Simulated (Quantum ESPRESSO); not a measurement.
# 1T-SnSSe, 1 layer: a series in biaxial strain, part 4 of 9

Wanted: a table for 1T-SnSSe, 1 layer against biaxial strain, and what can be fitted to it.

Quantum ESPRESSO 7.5; plane-wave DFT, PBE, GBRV ultrasoft pseudopotentials.

So far. Step 2 (Variable-cell relaxation of the reference):  The last row is no step: it is a fresh SCF in the final cell with a new plane-wave basis, +5 meV from the row before. Step 3 (Relaxing the ions, -4 %): The relaxation lowers the energy by 9 meV an atom.

### 6. Bands along a path, -4 %

Bands along a path place the edges.

m0.bands.in

```
&control
  prefix = 'm0.bands'
  outdir = './out'
  pseudo_dir = './pseudo'
  calculation = 'bands'
  tefield = .true.
  dipfield = .true.
/
&system
  ibrav = 0
  nat = 3
  ntyp = 3
  ecutwfc = 40
  ecutrho = 200
  occupations = 'smearing'
  smearing = 'fd'
  degauss = 0.002
  edir = 3
  emaxpos = 0.97
  eopreg = 0.04
  eamp = 0.0
  nbnd = 19
/
&electrons
  conv_thr = 1e-07
  mixing_beta = 0.4
  electron_maxstep = 120
  mixing_mode = 'plain'
/
ATOMIC_SPECIES
  Se  78.9710  se_pbe_v1.uspp.F.UPF
  Sn  118.7100  sn_pbe_v1.4.uspp.F.UPF
  S   32.0600  s_pbe_v1.4.uspp.F.UPF
CELL_PARAMETERS angstrom
  3.61141231776000 0.00000000000000 0.00000000000000
  -1.80570615840000 3.12757481088000 0.00000000000000
  0.00000000000000 0.00000000000000 17.04787102000000
ATOMIC_POSITIONS crystal
  Se  0.666666666700 0.333333333300 0.407488594400
  Sn  0.000000000000 0.000000000000 0.505624506800
  S   0.333333333300 0.666666666700 0.594483643200
K_POINTS crystal_b
4
  0.0000000000 0.0000000000 0.0000000000 12
  0.5000000000 0.0000000000 0.0000000000 12
  0.3333333333 0.3333333333 0.0000000000 12
  0.0000000000 0.0000000000 0.0000000000 1
```

The run is started by

```bash
cp -r out/m0.scf.save out/m0.bands.save
cp out/m0.scf.xml out/m0.bands.xml
OMP_NUM_THREADS=1 mpirun -n 4 pw.x -nk 4 -in m0.bands.in > m0.bands.out
```

What it wrote:

```text
[banner, memory and clock lines left out]
Program PWSCF v.7.5 starts

          URL

     Presently no symmetry can be used with electric field

     Atomic positions and unit cell read from directory:
     ./out/m0.bands.save/

     G-vector sticks info

     bravais-lattice index     =            0
     lattice parameter (alat)  =       6.8246  a.u.
     unit-cell volume          =    1299.4259 (a.u.)^3
     number of atoms/cell      =            3
     number of atomic types    =            3
     number of electrons       =        26.00
     number of Kohn-Sham states=           19
     kinetic-energy cutoff     =      40.0000  Ry
     charge density cutoff     =     200.0000  Ry
     Exchange-correlation=  SLA  PW   PBX  PBC
                           (   1   4   3   4   0   0   0)

     celldm(1)=   6.824580  celldm(2)=   0.000000  celldm(3)=   0.000000
     celldm(4)=   0.000000  celldm(5)=   0.000000  celldm(6)=   0.000000

     crystal axes: (cart. coord. in units of alat)
               a(1) = (   1.000000   0.000000   0.000000 )
               a(2) = (  -0.500000   0.866025   0.000000 )
               a(3) = (   0.000000   0.000000   4.720555 )

     reciprocal axes: (cart. coord. in units 2 pi/alat)
               b(1) = (  1.000000  0.577350 -0.000000 )
               b(2) = (  0.000000  1.154701  0.000000 )
               b(3) = (  0.000000 -0.000000  0.211839 )

     PseudoPot. # 1 for Se read from file:
     ./pseudo/se_pbe_v1.uspp.F.UPF
     Pseudo is Ultrasoft + core correction, Zval =  6.0
     Generated by new atomic code, or converted to UPF format
     Using radial grid of  877 points,  6 beta functions with:
                l(1) =   0
                l(2) =   0
                l(3) =   1
                l(4) =   1
                l(5) =   2
                l(6) =   2
     Q(r) pseudized with  8 coefficients,  rinner =    1.300   1.300   1.300
                                                       1.300   1.300

     PseudoPot. # 2 for Sn read from file:
     ./pseudo/sn_pbe_v1.4.uspp.F.UPF
     Pseudo is Ultrasoft + core correction, Zval = 14.0
     Generated by new atomic code, or converted to UPF format
     Using radial grid of  891 points,  6 beta functions with:
                l(1) =   0
                l(2) =   0
                l(3) =   1
                l(4) =   1
                l(5) =   2
                l(6) =   2
     Q(r) pseudized with  8 coefficients,  rinner =    1.350   1.350   1.350
                                                       1.350   1.350

     PseudoPot. # 3 for S  read from file:
     ./pseudo/s_pbe_v1.4.uspp.F.UPF
     Pseudo is Ultrasoft + core correction, Zval =  6.0
     Generated by new atomic code, or converted to UPF format
     Using radial grid of  907 points,  6 beta functions with:
                l(1) =   0
                l(2) =   0
                l(3) =   1
                l(4) =   1
                l(5) =   2
                l(6) =   2
     Q(r) pseudized with  8 coefficients,  rinner =    1.300   1.300   1.300
                                                       1.300   1.300

     atomic species   valence    mass     pseudopotential
     Se                6.00    78.97100     Se( 1.00)
     Sn               14.00   118.71000     Sn( 1.00)
     S                 6.00    32.06000     S ( 1.00)

     No symmetry found

   Cartesian axes

     site n.     atom                  positions (alat units)
         1        Se     tau(   1) = (   0.5000000   0.2886751   1.9235724  )
         2        Sn     tau(   2) = (   0.0000000   0.0000000   2.3868284  )
         3        S      tau(   3) = (   0.0000000   0.5773503   2.8062928  )

     number of k points=    37  Fermi-Dirac smearing, width (Ry)=  0.0020
                       cart. coord. in units 2pi/alat
        k(    1) = (   0.0000000   0.0000000   0.0000000), wk =   0.0540541
        k(    2) = (   0.0416667   0.0240563   0.0000000), wk =   0.0540541
        k(    3) = (   0.0833333   0.0481125   0.0000000), wk =   0.0540541
        k(    4) = (   0.1250000   0.0721688   0.0000000), wk =   0.0540541
        k(    5) = (   0.1666667   0.0962250   0.0000000), wk =   0.0540541
        k(    6) = (   0.2083333   0.1202813   0.0000000), wk =   0.0540541
        k(    7) = (   0.2500000   0.1443376   0.0000000), wk =   0.0540541
        k(    8) = (   0.2916667   0.1683938   0.0000000), wk =   0.0540541
        k(    9) = (   0.3333333   0.1924501   0.0000000), wk =   0.0540541
        k(   10) = (   0.3750000   0.2165064   0.0000000), wk =   0.0540541
        k(   11) = (   0.4166667   0.2405626   0.0000000), wk =   0.0540541
        k(   12) = (   0.4583333   0.2646189   0.0000000), wk =   0.0540541
        k(   13) = (   0.5000000   0.2886751   0.0000000), wk =   0.0540541
        k(   14) = (   0.4861111   0.3127314   0.0000000), wk =   0.0540541
        k(   15) = (   0.4722222   0.3367877   0.0000000), wk =   0.0540541
        k(   16) = (   0.4583333   0.3608439   0.0000000), wk =   0.0540541
        k(   17) = (   0.4444444   0.3849002   0.0000000), wk =   0.0540541
        k(   18) = (   0.4305556   0.4089564   0.0000000), wk =   0.0540541
        k(   19) = (   0.4166667   0.4330127   0.0000000), wk =   0.0540541
        k(   20) = (   0.4027778   0.4570690   0.0000000), wk =   0.0540541
        k(   21) = (   0.3888889   0.4811252   0.0000000), wk =   0.0540541
        k(   22) = (   0.3750000   0.5051815   0.0000000), wk =   0.0540541
        k(   23) = (   0.3611111   0.5292377   0.0000000), wk =   0.0540541
        k(   24) = (   0.3472222   0.5532940   0.0000000), wk =   0.0540541
        k(   25) = (   0.3333333   0.5773503   0.0000000), wk =   0.0540541
        k(   26) = (   0.3055556   0.5292377   0.0000000), wk =   0.0540541
        k(   27) = (   0.2777778   0.4811252   0.0000000), wk =   0.0540541
        k(   28) = (   0.2500000   0.4330127   0.0000000), wk =   0.0540541
        k(   29) = (   0.2222222   0.3849002   0.0000000), wk =   0.0540541
        k(   30) = (   0.1944444   0.3367877   0.0000000), wk =   0.0540541
        k(   31) = (   0.1666667   0.2886751   0.0000000), wk =   0.0540541
        k(   32) = (   0.1388889   0.2405626   0.0000000), wk =   0.0540541
        k(   33) = (   0.1111111   0.1924501   0.0000000), wk =   0.0540541
        k(   34) = (   0.0833333   0.1443376   0.0000000), wk =   0.0540541
        k(   35) = (   0.0555556   0.0962250   0.0000000), wk =   0.0540541
        k(   36) = (   0.0277778   0.0481125   0.0000000), wk =   0.0540541
        k(   37) = (   0.0000000   0.0000000   0.0000000), wk =   0.0540541

     Dense  grid:    62161 G-vectors     FFT dimensions: (  32,  32, 150)

[...]
k = 0.1667 0.0962 0.0000 (  5534 PWs)   bands (ev):

   -22.4529 -22.4200 -22.3721 -22.3642 -22.3570 -14.9083 -13.4466  -7.1037
    -3.5584  -2.7646  -2.4448  -2.3479  -1.0562   1.4841   3.0967   4.2015
     4.5522   4.7244   5.0262

          k = 0.2083 0.1203 0.0000 (  5558 PWs)   bands (ev):

   -22.4609 -22.4116 -22.3780 -22.3579 -22.3568 -14.7358 -13.3256  -7.1468
    -4.1116  -2.9808  -2.6538  -2.5179  -1.1447   1.3025   3.1213   4.4536
     4.7127   4.8581   5.2993

          k = 0.2500 0.1443 0.0000 (  5550 PWs)   bands (ev):

   -22.4700 -22.4035 -22.3844 -22.3556 -22.3504 -14.5321 -13.1940  -7.2493
    -4.6131  -3.3529  -2.8599  -2.4633  -1.2376   1.0027   3.1775   4.4801
     4.8219   5.0469   5.5411

          k = 0.2917 0.1684 0.0000 (  5554 PWs)   bands (ev):

   -22.4796 -22.3969 -22.3904 -22.3529 -22.3429 -14.3028 -13.0628  -7.4269
    -5.0411  -3.6584  -3.0509  -2.3865  -1.3280   0.6711   3.2018   4.3681
     4.8750   5.1738   5.5649

          k = 0.3333 0.1925 0.0000 (  5568 PWs)   bands (ev):

   -22.4889 -22.3956 -22.3924 -22.3487 -22.3358 -14.0567 -12.9460  -7.6685
    -5.3962  -3.8550  -3.2177  -2.3220  -1.4098   0.3585   3.1835   4.2164
     4.8844   5.0455   5.7741

          k = 0.3750 0.2165 0.0000 (  5552 PWs)   bands (ev):

   -22.4971 -22.3999 -22.3898 -22.3438 -22.3296 -13.8072 -12.8592  -7.9329
    -5.6871  -3.9445  -3.3535  -2.2836  -1.4781   0.0959   3.1413   4.0842
     4.8175   4.8688   6.1291

          k = 0.4167 0.2406 0.0000 (  5564 PWs)   bands (ev):

   -22.5035 -22.4031 -22.3885 -22.3392 -22.3249 -13.5744 -12.8156  -8.1676
    -5.9113  -3.9586  -3.4537  -2.2746  -1.5294  -0.0971   3.0968   4.0039
     4.5910   4.8453   6.5587

          k = 0.4583 0.2646 0.0000 (  5574 PWs)   bands (ev):

   -22.5076 -22.4051 -22.3880 -22.3361 -22.3220 -13.3923 -12.8149  -8.3277
    -6.0552  -3.9412  -3.5150  -2.2836  -1.5612  -0.2123   3.0646   3.9819
     4.4121   4.8265   7.0418

          k = 0.5000 0.2887 0.0000 (  5578 PWs)   bands (ev):

   -22.5090 -22.4057 -22.3879 -22.3350 -22.3209 -13.3176 -12.8255  -8.3843
    -6.1051  -3.9303  -3.5356  -2.2901  -1.5720  -0.2501   3.0528   3.9868
     4.3377   4.8195   7.4887

          k = 0.4861 0.3127 0.0000 (  5578 PWs)   bands (ev):

   -22.5083 -22.4054 -22.3885 -22.3354 -22.3210 -13.3129 -12.8234  -8.3838
    -6.0976  -3.9332  -3.5789  -2.2868  -1.6103  -0.2101   3.0945   3.9996
     4.3643   4.7909   7.4971

          k = 0.4722 0.3368 0.0000 (  5576 PWs)   bands (ev):

   -22.5065 -22.4044 -22.3902 -22.3364 -22.3211 -13.2988 -12.8175  -8.3825
    -6.0752  -3.9444  -3.6979  -2.2783  -1.7159  -0.1020   3.2099   4.0398
     4.4410   4.7162   7.5220

          k = 0.4583 0.3608 0.0000 (  5562 PWs)   bands (ev):

   -22.5034 -22.4029 -22.3930 -22.3380 -22.3214 -13.2757 -12.8080  -8.3810
    -6.0380  -3.9807  -3.8563  -2.2677  -1.8669   0.0476   3.3714   4.1139
     4.5083   4.6756   7.5622

          k = 0.4444 0.3849 0.0000 (  5560 PWs)   bands (ev):

   -22.4994 -22.4007 -22.3967 -22.3403 -22.3217 -13.2441 -12.7960  -8.3801
    -5.9864  -4.1245  -3.9526  -2.2581  -2.0378   0.2106   3.5399   4.2204
     4.4297   4.8445   7.6163

          k = 0.4306 0.4090 0.0000 (  5573 PWs)   bands (ev):

   -22.4943 -22.4017 -22.3977 -22.3431 -22.3221 -13.2047 -12.7826  -8.3810
    -5.9206  -4.3366  -4.0115  -2.2585  -2.1974   0.3637   3.6810   4.2141
     4.4879   5.1145   7.6819

          k = 0.4167 0.4330 0.0000 (  5571 PWs)   bands (ev):

   -22.4886 -22.4072 -22.3945 -22.3463 -22.3226 -13.1588 -12.7694  -8.3849
    -5.8415  -4.5505  -4.0905  -2.3594  -2.2359   0.4910   3.7851   4.0970
     4.7171   5.4465   7.7538

          k = 0.4028 0.4571 0.0000 (  5577 PWs)   bands (ev):

   -22.4822 -22.4133 -22.3907 -22.3498 -22.3232 -13.1074 -12.7585  -8.3927
    -5.7499  -4.7472  -4.1997  -2.4640  -2.2378   0.5841   3.8595   3.9910
     4.9816   5.8234   7.8191

          k = 0.3889 0.4811 0.0000 (  5575 PWs)   bands (ev):

   -22.4755 -22.4200 -22.3865 -22.3536 -22.3237 -13.0521 -12.7520  -8.4047
    -5.6479  -4.9153  -4.3379  -2.5270  -2.2447   0.6422   3.8968   3.9291
     5.2367   6.2257   7.8481

          k = 0.3750 0.5052 0.0000 (  5563 PWs)   bands (ev):

   -22.4686 -22.4269 -22.3821 -22.3575 -22.3242 -12.9947 -12.7529  -8.4200
    -5.5394  -5.0457  -4.4959  -2.5510  -2.2594   0.6705   3.8611   3.9536
     5.4471   6.6289   7.8346

          k = 0.3611 0.5292 0.0000 (  5555 PWs)   bands (ev):

   -22.4618 -22.4338 -22.3776 -22.3615 -22.3247 -12.9372 -12.7639  -8.4362
    -5.4362  -5.1262  -4.6592  -2.5453  -2.2820   0.6782   3.8461   3.9683
     5.5880   6.9953   7.7815

          k = 0.3472 0.5533 0.0000 (  5577 PWs)   bands (ev):

   -22.4553 -22.4404 -22.3733 -22.3654 -22.3250 -12.8822 -12.7875  -8.4495
    -5.3693  -5.1349  -4.8069  -2.5239  -2.3083   0.6759   3.8539   3.9646
     5.6578   7.2634   7.7144

          k = 0.3333 0.5774 0.0000 (  5589 PWs)   bands (ev):

   -22.4511 -22.4446 -22.3693 -22.3693 -22.3251 -12.8413 -12.8169  -8.4550
    -5.3544  -5.1043  -4.8833  -2.5096  -2.3231   0.6733   3.8662   3.9546
     5.6757   7.3572   7.6897

          k = 0.3056 0.5292 0.0000 (  5561 PWs)   bands (ev):

   -22.4601 -22.4352 -22.3763 -22.3632 -22.3246 -12.9633 -12.7477  -8.4234
    -5.3970  -5.1611  -4.6586  -2.5819  -2.2537   0.6941   3.7814   4.0292
     5.6361   7.2015   7.5650

          k = 0.2778 0.4811 0.0000 (  5563 PWs)   bands (ev):

   -22.4689 -22.4250 -22.3819 -22.3603 -22.3235 -13.1677 -12.7109  -8.3127
    -5.4795  -5.0652  -4.3072  -2.7075  -2.1330   0.7667   3.6448   4.1487
     5.5474   6.9708   7.1593

          k = 0.2500 0.4330 0.0000 (  5559 PWs)   bands (ev):

   -22.4741 -22.4167 -22.3857 -22.3601 -22.3234 -13.4292 -12.7282  -8.1202
    -5.4567  -4.8966  -3.9328  -2.7866  -2.0315   0.8850   3.5554   4.2353
     5.4184   6.6711   6.7361

          k = 0.2222 0.3849 0.0000 (  5571 PWs)   bands (ev):

   -22.4754 -22.4111 -22.3874 -22.3610 -22.3258 -13.7235 -12.8006  -7.8691
    -5.2914  -4.7170  -3.5655  -2.7536  -1.9696   1.0302   3.5583   4.2417
     5.2554   6.2948   6.3449

          k = 0.1944 0.3368 0.0000 (  5545 PWs)   bands (ev):

   -22.4732 -22.4084 -22.3869 -22.3620 -22.3312 -14.0260 -12.9183  -7.6010
    -4.9906  -4.5297  -3.2307  -2.5918  -1.9340   1.1846   3.6542   4.1458
     5.0595   5.9385   6.0190

          k = 0.1667 0.2887 0.0000 (  5541 PWs)   bands (ev):

   -22.4683 -22.4089 -22.3842 -22.3624 -22.3392 -14.3164 -13.0649  -7.3661
    -4.5884  -4.2726  -2.9521  -2.3749  -1.8603   1.3371   3.7790   3.9847
     4.8344   5.6073   5.7827

          k = 0.1389 0.2406 0.0000 (  5517 PWs)   bands (ev):

   -22.4617 -22.4125 -22.3796 -22.3623 -22.3483 -14.5796 -13.2221  -7.2036
    -4.1465  -3.8531  -2.7762  -2.1953  -1.6627   1.4764   3.6912   3.9462
     4.6388   5.2887   5.5349

          k = 0.1111 0.1925 0.0000 (  5511 PWs)   bands (ev):

   -22.4546 -22.4185 -22.3736 -22.3636 -22.3553 -14.8052 -13.3730  -7.1208
    -3.6675  -3.2873  -2.7349  -2.0122  -1.3936   1.5692   3.5237   3.8354
     4.5518   4.9842   5.2301

          k = 0.0833 0.1443 0.0000 (  5515 PWs)   bands (ev):

   -22.4482 -22.4256 -22.3694 -22.3668 -22.3568 -14.9863 -13.5039  -7.0959
    -3.1309  -2.7847  -2.6768  -1.7915  -1.1507   1.5401   3.4841   3.5596
     4.4655   4.7072   4.9259

          k = 0.0556 0.0962 0.0000 (  5511 PWs)   bands (ev):

   -22.4432 -22.4323 -22.3744 -22.3613 -22.3565 -15.1184 -13.6045  -7.0999
    -2.8315  -2.5827  -2.2137  -1.4782  -0.9800   1.3420   3.1734   3.6283
     4.2626   4.5015   4.7213

          k = 0.0278 0.0481 0.0000 (  5493 PWs)   bands (ev):

   -22.4399 -22.4371 -22.3777 -22.3573 -22.3560 -15.1985 -13.6676  -7.1107
    -2.8723  -2.1269  -1.9922  -1.0751  -0.8933   1.0702   2.7718   3.8698
     4.0856   4.3428   4.6211

          k = 0.0000 0.0000 0.0000 (  5513 PWs)   bands (ev):

   -22.4389 -22.4389 -22.3788 -22.3559 -22.3559 -15.2254 -13.6891  -7.1156
    -2.8871  -1.9353  -1.9353  -0.8730  -0.8730   0.9332   2.5867   4.0250
     4.0250   4.2433   4.5892

     XML data file, pseudopotentials, collected wavefunctions

                                        0.00s GPU  (     683 calls)
[key lines of the parts left out:]
Dipole field         -0.0004 Ry au,
```

Run time: 51 s. Hardware: 4 MPI ranks of Arm Neoverse N1, shared host; peak memory 0.31 GiB; 3.4 min of CPU time.

Numbers from this step:

| Item | Value |
| --- | --- |
| valence top, on the run's zero | -0.8730 eV |
| conduction bottom, on the run's zero | -0.2501 eV |

Band numbers count within the set of bands kept for display. Electronic bands along the path, in eV, zero at the highest filled level of the SCF mesh; v1 is the highest filled band, c1 the lowest empty one:

```csv
point,v4,v3,v2,v1,c1,c2,c3,c4
Γ,-1.06,-1.06,0.00,0.00,1.81,3.46,4.90,4.90
halfway,-2.48,-1.99,-1.59,-0.36,1.88,4.05,5.35,5.69
M,-3.06,-2.66,-1.42,-0.70,0.62,3.93,4.86,5.21
halfway,-3.68,-3.22,-1.49,-1.36,1.36,4.66,4.97,5.59
K,-4.23,-4.01,-1.64,-1.45,1.55,4.74,4.83,6.55
halfway,-3.40,-2.08,-1.50,-0.99,2.21,4.65,4.86,5.71
Γ,-1.06,-1.06,0.00,0.00,1.81,3.46,4.90,4.90
```

Along this path the valence top lies at Γ and the conduction bottom at M.

(Continued in part 5 of 9.)

[Logs are printed without paths, hosts, clocks, repeated set-up lines and the standing remarks that a program may print on its own settings, such as how far it seeks lower states.]

[Hosts, paths, dates, database ids (printed as entryN), source tags and the programs' standing remarks are cut or masked in the printed files.]

[Maps of the electrostatic potential energy from the unnamed code leave out the sawtooth potential of an applied field or a dipole correction, so their vacuum need not be flat; planar profiles and work functions include it.]
